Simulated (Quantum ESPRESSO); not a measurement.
Records of electronic-structure calculations.

```
Work function and surface energy of Al(110) against thickness
1.0
     4.05000    0.00000    0.00000
     0.00000    2.86378    0.00000
     0.00000    0.00000   25.02324
Al
8
Direct
  0.50000 0.50000 0.29972
  0.00000 0.00000 0.35694
  0.50000 0.50000 0.41417
  0.00000 0.00000 0.47139
  0.50000 0.50000 0.52861
  0.00000 0.00000 0.58583
  0.50000 0.50000 0.64306
  0.00000 0.00000 0.70028
# method: plane-wave DFT, PBE, GBRV ultrasoft pseudopotentials (and 1 further level or step)
# program: Quantum ESPRESSO 7.5
# settings of one run: cutoff 40 Ry, smearing, Marzari-Vanderbilt smearing, smearing width 0.02 Ry, SCF threshold 1.00e-7, metal on, maxstep 100, builder fcc110, a 4.05, (3, 4, 5, 6, 7, 8) layers, vacuum 7.5, k 8, k2 10, gbrv-pbe-1.5 potentials, 8×10×1 k-mesh, assume isolated esm, esm bc bc1
# cost: 2 runs, 28 min in all on 2 MPI ranks of Arm Neoverse N1, shared host (the runs of this entry)
# notes: The slabs are cut from the bulk at the tabulated lattice constant and not relaxed; the surface energy comes from a straight line through the energies of all but the thinnest slab.
# work function of the thickest slab, PBE, GBRV ultrasoft: 4.14 eV
# unrelaxed surface energy, PBE, GBRV ultrasoft: 0.87 J/m²
# work function of the thickest slab, LDA, GBRV ultrasoft: 4.30 eV
# unrelaxed surface energy, LDA, GBRV ultrasoft: 1.05 J/m²
```

[Logs are printed without paths, hosts, clocks, repeated set-up lines and the standing remarks that a program may print on its own settings, such as how far it seeks lower states.]

[Hosts, paths, dates, database ids (printed as entryN), source tags and the programs' standing remarks are cut or masked in the printed files.]

[Maps of the electrostatic potential energy from the unnamed code leave out the sawtooth potential of an applied field or a dipole correction, so their vacuum need not be flat; planar profiles and work functions include it.]
